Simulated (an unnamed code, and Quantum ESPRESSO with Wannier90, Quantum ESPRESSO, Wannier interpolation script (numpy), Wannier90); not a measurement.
# Do two codes agree on the Hall response of 2H NiF2 monolayer?

The same cell of 2H NiF2 monolayer goes through two programs. Which numbers are robust?

Main program and level: unnamed code, and Quantum ESPRESSO with Wannier90; PBE, plane waves, spinors with spin–orbit coupling; Wannier interpolation.

This is a report of a sequence of runs, with most program output left out.

### Step 1. The starting structure

The cell holds 3 atoms: 1 Ni and 2 F. Cell: a = 2.306 Å, b = 2.306 Å, c = 15.340 Å, α = 90.0°, β = 90.0°, γ = 120.0°. own sheet built from covalent radii, 13 A of vacuum; start for a relaxation. Vacuum lies along c.

 

### Step 2. Coarse relaxation

The built sheet is only a guess, so atoms and in-plane cell are relaxed first, cheaply: no spin–orbit coupling and a coarse mesh. The height of the cell is held.

input.yaml reads:

```yaml
crystal:
  lattice:
    - [2.30594, 0.0, 0.0]
    - [-1.15297, 1.997003, 0.0]
    - [0.0, 0.0, 15.34]
  atoms:
    - { symbol: Ni, position: [0.0, 0.0, 0.5], spin: 2.0 }
    - { symbol: F, position: [0.33333333, 0.66666667, 0.57641072] }
    - { symbol: F, position: [0.33333333, 0.66666667, 0.42358928] }
magnetization:
  spin_polarized: true
kpoints:
  mp_grid: { grid: [8, 8, 1] }
scf:
  occupations: { method: fermi_dirac, width: 0.05 }
  max_iter: 100
hamiltonian:
  xc: pbe
relax:
  adjacent_minimum: "off"
  f_tol: 0.05
  max_steps: 40
  cell: { fix: [c, alpha, beta] }
```

The run is started by

```console
> dft run input.yaml --threads 4 --pin off --max-ram 10240MiB --backend cpu --events-out ev --progress --plain --runs-dir out
```

Elapsed: 26 s, on 4 threads of Arm Neoverse V1, shared host; peak memory 0.43 GiB; 79 s of CPU time.

The steps of the relaxation:

```
step  energy less that of the first step (eV)  largest force component (eV/Å)  pressure (GPa)  volume (Å³)
   1                                   0.0000                          7.9747           50.38        70.64
   2                                  -2.3900                          4.2150           27.17        77.69
   3                                  -3.6592                          1.5673           11.15        85.08
   4                                  -4.0292                          0.3461            1.11        92.59
   5                                  -4.0382                          0.0910           -0.58        93.74
   6                                  -4.0390                          0.0064           -0.72        93.63
  7*                                  -4.4476                          0.0456            4.86        93.63
   8                                  -4.6860                          0.0908            1.89       101.94
   9                                  -4.7228                          0.0752           -0.13       109.31
  10                                  -4.7266                          0.0008           -0.04       108.58
 11*                                  -4.8008                          0.0043            0.69       108.58
  12                                  -4.8064                          0.0121            0.27       110.69
  13                                  -4.8057                          0.0089            0.01       111.79
 14*                                  -4.8119                          0.0093            0.03       111.79
  15                                  -4.8117                          0.0015            0.00       112.02
 16*                                  -4.8119                          0.0015            0.01       112.02
```

Relaxation steps marked * repeat the geometry before them on a plane-wave basis chosen anew for their cell, so energy and pressure can jump there.

Forces are held to the 12 operations that the run works with; a distortion that breaks them can't arise in this run.

```
cell as run  before  after   change
      a (Å)   2.306  2.904  +25.9 %
      b (Å)   2.306  2.904  +25.9 %
```

The atoms that moved most (Å, along periodic axes as changes of fractional coordinates times the final cell, across vacuum about the mean position):

```
atom     dx     dy      dz  length
  F3  0.000  0.000  -0.046   0.046
  F2  0.000  0.000   0.046   0.046
```

The relaxed structure:

```xyz
3
Lattice="2.9038 0.0000 0.0000 -1.4519 2.5148 0.0000 0.0000 0.0000 15.3400" Properties=species:S:1:pos:R:3
Ni    0.0000    0.0000    7.6700
F     0.0000    1.6765    8.8886
F     0.0000    1.6765    6.4514
```

### Step 3. Relaxation

A finer mesh and a tighter force limit finish the relaxation; a new start also renews the basis for the changed cell.

input.yaml, the sections that differ from step 2:

```yaml
crystal:
  lattice:
    - [2.9038374479, 0.0, 0.0]
    - [-1.4519187239, 2.5147969983, 0.0]
    - [0.0, 0.0, 15.34]
  atoms:
    - { symbol: Ni, position: [0.0, 0.0, 0.5], spin: 2.0 }
    - { symbol: F, position: [0.3333333333, 0.6666666667, 0.5794388305] }
    - { symbol: F, position: [0.3333333333, 0.6666666667, 0.4205611695] }
kpoints:
  mp_grid: { grid: [9, 9, 1] }
relax:
  adjacent_minimum: "off"
  f_tol: 0.01
  max_steps: 60
  cell: { fix: [c, alpha, beta] }
# magnetization, scf, hamiltonian: as in step 2
```

Run time: 4.6 s. Hardware: 4 threads; peak memory 0.43 GiB.

Little changed from the start: no atom moved by 0.005 Å and no cell edge by 0.1 %.

The relaxations use PAW potentials, the runs below norm-conserving ones.

### Step 4. The state with spin–orbit coupling, the unnamed code

Without spin–orbit coupling the anomalous Hall conductivity of a collinear magnet vanishes, so the run uses two-component states. It also sets the energy scale for the windows of the Wannier step. With the coupling on, the direction of the moments lowers the symmetry and decides which components may be finite. A path through the zone is solved too, as a test for the model.

Starting order: parallel moments, majority spin along (0.00, 0.00, 1.00).

input.yaml reads:

```yaml
crystal:
  lattice:
    - [2.9038374479, 0.0, 0.0]
    - [-1.4519187239, 2.5147969983, 0.0]
    - [0.0, 0.0, 15.34]
  atoms:
    - { symbol: Ni, position: [0.0, 0.0, 0.5], spin: 2.0, spin_axis: [0.0, 0.0, 1.0] }
    - { symbol: F, position: [0.3333333333, 0.6666666667, 0.5794388305] }
    - { symbol: F, position: [0.3333333333, 0.6666666667, 0.4205611695] }
kpoints:
  mp_grid: { grid: [8, 8, 1] }
  band_path:
    path:
      - [0.0, 0.0, 0.0]
      - [0.5, 0.0, 0.0]
      - [0.3333333333, 0.3333333333, 0.0]
      - [0.0, 0.0, 0.0]
    npoints: 15
scf:
  occupations: { method: fermi_dirac, width: 0.05 }
  n_extra_bands: 6
  max_iter: 120
hamiltonian:
  xc: pbe
  pseudopotentials: { kind: nc_fr }
magnetization:
  noncollinear: true
  spin_orbit: true
basis:
  ecutwfc: 1070.0
output:
  write_bands: true
  eigenvalues: true
checkpoint:
  write: ck
```

It took 51 s on 4 threads; peak memory 1.5 GiB.

Read from the output:

```yaml
fermi_energy: -3.119 eV
magnetization: 1.985 μB
```

The run ends ferromagnetic, in the typed pattern.

The cutoff lies under the one recommended for these potentials, to save time; total energies need not be converged at it.

### Step 5. Topological invariants

The run restarts from the converged density, follows the filled states over planes of the zone, and reads parities where the symmetry of the state allows it.

input.yaml, the sections that differ from step 4:

```yaml
kpoints:
  mp_grid: { grid: [8, 8, 1] }
checkpoint:
  read: ck
output:
  topological_invariants: true
# crystal, scf, hamiltonian, magnetization, basis: as in step 4
```

Wall time 58 s (4 threads); peak memory 2 GiB; 3.7 min of CPU time.

Planes of the zone:

```
normal   place                         result
    b3  centre  bands touch or are unresolved
```

The lowest 32 bands and the next ones touch, or come too close for this mesh to tell, so no index of the whole zone is read.

### Step 6. The Wannier set

The dense sums are done on a tight-binding model made from this coarse mesh. The frozen window covers the Fermi energy, where the model has to be best; the outer window reaches high to give the trial orbitals states to project on.

Trial orbitals: Ni 4s, Ni 3d, F 2s and F 2p (28 spinor functions). The windows are counted from the Fermi energy of the run before: outer to 13.1 eV above it, frozen to 2.2 eV.

input.yaml, the sections that differ from step 5:

```yaml
checkpoint:
  read: ck
  post_process_only: true
output:
  wannier:
    kmesh: [5, 5, 1]
    projections:
      - { species: Ni, l: s, shell: 4 }
      - { species: Ni, l: d, shell: 3 }
      - { species: F, l: s, shell: 2 }
      - { species: F, l: p, shell: 2 }
    seedname: w
    disentanglement:
      window: [-26.82, 9.99]
      frozen_window: [-26.82, -0.87]
      conv_tol: 1.0e-07
      mix: 1.0
    minimise: true
    conv_tol: 1.0e-05
    max_iter: 1500
    write_tb: true
    ahc: { kmesh: [20, 20, 1], sigma_tolerance_s_per_cm: 25.0 }
# crystal, kpoints, scf, hamiltonian, magnetization, basis: as in step 5
```

Run time: 49 s. Hardware: 4 threads; peak memory 1.3 GiB; 3.2 min of CPU time.

Numbers from this step:

| Quantity | Value |
| --- | --- |
| gauge-invariant spread | 12.92 Å² |
| total spread | 14.57 Å² |
| line searches of the spread | 62 |
| subspace iterations | 18 |

The run warns that some states missed the solver's threshold; the test on the path below shows whether that reached the model.

### Step 7. Sums over the zone

Now the model is summed over the zone. Several meshes show the convergence; the finer ones use the symmetry of the state to skip equivalent points.

A script picks the subspace from the projections, lowers the spread by a short descent, and takes spin and orbital operators from the orthonormalised projections. Pairs of states closer than 0.02 eV are damped in the spin and orbital sums (the key broadening serves the optics alone). Meshes are rounded to multiples of the Wannier mesh, and the results are averaged over the point group, which imposes its zeros and equalities. The tops of the windows are set anew from the energies on the Wannier mesh. The cell holds 15.3 Å along the normal, vacuum included. Logs give S/cm of that cell; tables and results give the sheet's conductance, and components with a current or field along the normal have no meaning. The axis is that of the majority spin, which the programs print as a positive magnetization.

berry.in reads:

```
seed = w
model = projections
fermi_energy = -3.11940
temperature = 100
threads = 4
electrons = 24
moments = -0.000 -0.000 1.612  0.000 -0.000 0.283  -0.000 0.000 0.283
meshes = 65 65 1  140 140 1  210 210 1
reduce_mesh = true
outer_window = -26.82 8.89
frozen_window = -26.82 -0.62
subspace_iterations = 15
spread_steps = 150
start = atomic
broadening = 0.1
plane = -0.5 -0.5 -0.0  1 0 0  0 1 0
plane_points = 61
node_window = 0.2
node_mesh = 14
tight_binding_limit = true
bands_file = bands.tsv
path = 0 0 0  0.5 -0 0  0.33333333 0.33333333 0  0 0 0
check_window = 1.5
```

The run is started by

```console
> python berry.py berry.in
```

Run time: 14 s. Hardware: 4 threads; peak memory 0.14 GiB.

Counting electrons on the dense mesh moves the Fermi energy by +26 meV from the typed one; the mesh and smearing of the self-consistent run and the miss of the model all enter. All sums of the script use the moved value.

The model follows the run's bands within 1.5 eV of the Fermi energy to 2.2 meV r.m.s. and 8.3 meV at worst, inside the 50 and 400 meV that were set as limits.

On the meshes from coarse to fine the Hall conductance at 100 K reads 0.054, 0.054 and 0.054 e²/h. The value is small.

On the meshes from coarse to fine the spin Hall component z:xy at 100 K reads 0.016, 0.016 and 0.016 (hbar/e) e²/h. The value is small.

T = 100 K, mesh [210, 210, 1]. The anomalous Hall conductivity, xy by shift of the Fermi energy, zero at the neutral filling:

```
shift of the Fermi energy (eV)  anomalous Hall conductivity, xy (e²/h)
                         -1.50                                  -0.398
                         -1.35                                  -0.008
                         -1.20                                    -0.3
                         -1.05                                  -0.163
                         -0.95                                  -0.099
                         -0.80                                  -0.044
                         -0.65                                  -0.013
                         -0.50                                  -0.073
                         -0.35                                  -0.865
                         -0.20                                   0.053
                         -0.05                                   0.046
                          0.00                                   0.054
                          0.05                                   0.758
                          0.20                                   0.377
                          0.35                                   0.086
                          0.50                                       0
                          0.65                                   0.015
                          0.80                                       0
                          0.95                                       0
                          1.05                                       0
                          1.20                                       0
                          1.35                                       0
                          1.50                                       0
```

T = 100 K, mesh [210, 210, 1]. The spin Hall conductivity, z:xy by shift of the Fermi energy, zero at the neutral filling:

```
shift of the Fermi energy (eV)  spin Hall conductivity, z:xy ((hbar/e) e²/h)
                         -1.50                                          0.07
                         -1.40                                        -0.027
                         -1.30                                        -0.034
                         -1.20                                        -0.131
                         -1.10                                        -0.107
                         -1.00                                        -0.061
                         -0.90                                        -0.038
                         -0.80                                        -0.022
                         -0.65                                        -0.008
                         -0.55                                        -0.017
                         -0.45                                        -0.094
                         -0.35                                        -0.412
                         -0.25                                        -0.019
                         -0.15                                         0.016
                         -0.05                                         0.011
                          0.00                                         0.016
                          0.05                                         0.356
                          0.15                                         0.297
                          0.25                                         0.124
                          0.35                                         0.043
                          0.45                                         0.011
                          0.55                                        -0.006
                          0.65                                         0.002
                          0.80                                        -0.002
                          0.90                                        -0.002
                          1.00                                        -0.002
                          1.10                                        -0.002
                          1.20                                        -0.002
                          1.30                                        -0.002
                          1.40                                        -0.002
                          1.50                                        -0.002
```

### Step 8. SCF on spinors, Quantum ESPRESSO

The second program starts from the same cell and the same pattern of moments (typed as fractions of the valence charge, somewhat larger).

Starting order: parallel moments, majority spin along (0.00, 0.00, 1.00).

scf.in reads:

```
&control
  calculation = 'scf', prefix = 'w', outdir = './tmp', pseudo_dir = './pseudo'
/
&system
  ibrav = 0, nat = 3, ntyp = 2
  ecutwfc = 100
  occupations = 'smearing', smearing = 'fd', degauss = 0.003675
  nbnd = 39
  noncolin = .true., lspinorb = .true.
  starting_magnetization(1) = 0.167, angle1(1) = 0.0000, angle2(1) = 0.0000
/
&electrons
  conv_thr = 1e-09, mixing_beta = 0.4, mixing_mode = 'local-TF', electron_maxstep = 100
/
CELL_PARAMETERS angstrom
 2.90383745 -0.00000000 0.00000000
 -1.45191872 2.51479700 0.00000000
 0.00000000 0.00000000 15.34000000
ATOMIC_SPECIES
 Ni 1.0 Ni.upf
 F 1.0 F.upf
ATOMIC_POSITIONS crystal
 Ni 0.00000000 -0.00000000 0.50000000
 F 0.33333333 0.66666667 0.57943883
 F 0.33333333 0.66666667 0.42056117
K_POINTS automatic
 8 8 1 0 0 0
```

The run is started by

```console
> OMP_NUM_THREADS=1 mpirun -n 4 pw.x -nk 4 -in scf.in > scf.out
```

Numbers from this step:

- Fermi energy: -3.116 eV
- magnetization: 0, 0, 1.99 μB
- absolute magnetization: 2.05 μB

The run ends ferromagnetic, in the typed pattern.

### Step 9. States on the Wannier mesh

This interface needs every point of a uniform mesh, without symmetry, and many empty states for the outer window.

nscf.in reads:

```
&control
  calculation = 'nscf', prefix = 'w', outdir = './tmp', pseudo_dir = './pseudo', verbosity = 'low'
/
&system
  ibrav = 0, nat = 3, ntyp = 2
  ecutwfc = 100
  occupations = 'smearing', smearing = 'fd', degauss = 0.003675
  nbnd = 102
  noncolin = .true., lspinorb = .true.
  starting_magnetization(1) = 0.167, angle1(1) = 0.0000, angle2(1) = 0.0000
  nosym = .true., noinv = .true.
/
&electrons
  conv_thr = 1e-09, mixing_beta = 0.4, mixing_mode = 'local-TF', electron_maxstep = 100, diago_full_acc = .true.
/
CELL_PARAMETERS angstrom
 2.90383745 -0.00000000 0.00000000
 -1.45191872 2.51479700 0.00000000
 0.00000000 0.00000000 15.34000000
ATOMIC_SPECIES
 Ni 1.0 Ni.upf
 F 1.0 F.upf
ATOMIC_POSITIONS crystal
 Ni 0.00000000 -0.00000000 0.50000000
 F 0.33333333 0.66666667 0.57943883
 F 0.33333333 0.66666667 0.42056117
K_POINTS crystal
25
 0.0000000000 0.0000000000 0.0000000000 0.04000000
 0.0000000000 0.2000000000 0.0000000000 0.04000000
 0.0000000000 0.4000000000 0.0000000000 0.04000000
 ... (the rest of the uniform mesh)
```

The run is started by

```console
> OMP_NUM_THREADS=1 mpirun -n 4 pw.x -nk 4 -in nscf.in > nscf.out
```

### Step 10. The interface to Wannier90

Overlaps between neighbouring points give spreads and the position operator; the spin matrices serve the spin current.

pw2wan.in reads:

```
&inputpp
  outdir = './tmp', prefix = 'w', seedname = 'w'
  write_mmn = .true., write_amn = .true., write_spn = .true., spn_formatted = .true.
/
```

The run is started by

```console
> OMP_NUM_THREADS=1 mpirun -n 4 pw2wannier90.x -in pw2wan.in > pw2wannier90.out
```

### Step 11. Wannier90

The subspace is chosen for smoothness across the zone with the frozen states kept; with no localisation steps the functions are the projections of the trial orbitals on that subspace.

w.win reads:

```
num_wann = 28
num_bands = 94
exclude_bands = 1-8
dis_win_max = 25.91
dis_froz_max = -0.61
dis_num_iter = 40
dis_conv_tol = 1e-7
dis_mix_ratio = 0.8
num_iter = 0
conv_tol = 1e-6
conv_window = 4
num_print_cycles = 50
guiding_centres = true
spinors = true
spn_formatted = true
write_u_matrices = true
begin projections
f=0.000000,-0.000000,0.500000:s;d
f=0.333333,0.666667,0.579439:s;p
f=0.333333,0.666667,0.420561:s;p
end projections
begin unit_cell_cart
ang
 2.90383745 -0.00000000 0.00000000
 -1.45191872 2.51479700 0.00000000
 0.00000000 0.00000000 15.34000000
end unit_cell_cart
begin atoms_frac
Ni 0.00000000 -0.00000000 0.50000000
F 0.33333333 0.66666667 0.57943883
F 0.33333333 0.66666667 0.42056117
end atoms_frac
mp_grid = 5 5 1
begin kpoints
 0.0000000000 0.0000000000 0.0000000000
 0.0000000000 0.2000000000 0.0000000000
 0.0000000000 0.4000000000 0.0000000000
 ... (the rest of the uniform mesh)
end kpoints
```

The run is started by

```console
> OMP_NUM_THREADS=1 mpirun -n 4 wannier90.x w > wannier90.out
```

Wannier90's subspace iteration was stopped at its cap, which is common practice; the check of the interpolation is the first test of the model.

Read from the output:

| Quantity | Value |
| --- | --- |
| gauge-invariant spread | 12.24 Å² |
| diagonal spread | 0.003435 Å² |
| off-diagonal spread | 3.753 Å² |
| total spread | 16.00 Å² |

Interpolated by postw90 (geninterp) along a path through the zone, the model misses the run's bands near the Fermi energy by 1.6 meV r.m.s. (5.3 meV at most).

[end of part 1 of 2]

[Logs and program files are shortened in this print: banners, set-up blocks, solver, clock and traceback lines can be left out without a mark of their own.]

[Logs are printed without paths, hosts, clocks, repeated set-up lines and the standing remarks that a program may print on its own settings, such as how far it seeks lower states.]

[Hosts, paths, dates, database ids (printed as entryN), source tags and the programs' standing remarks are cut or masked in the printed files.]

[Where a cell is said to come from a database of computed structures, the database is the Materials Project.]

[Lattice constants of own cells that a recipe calls measured were typed without a cited source.]

[This study's Quantum ESPRESSO runs used version 7.5.]
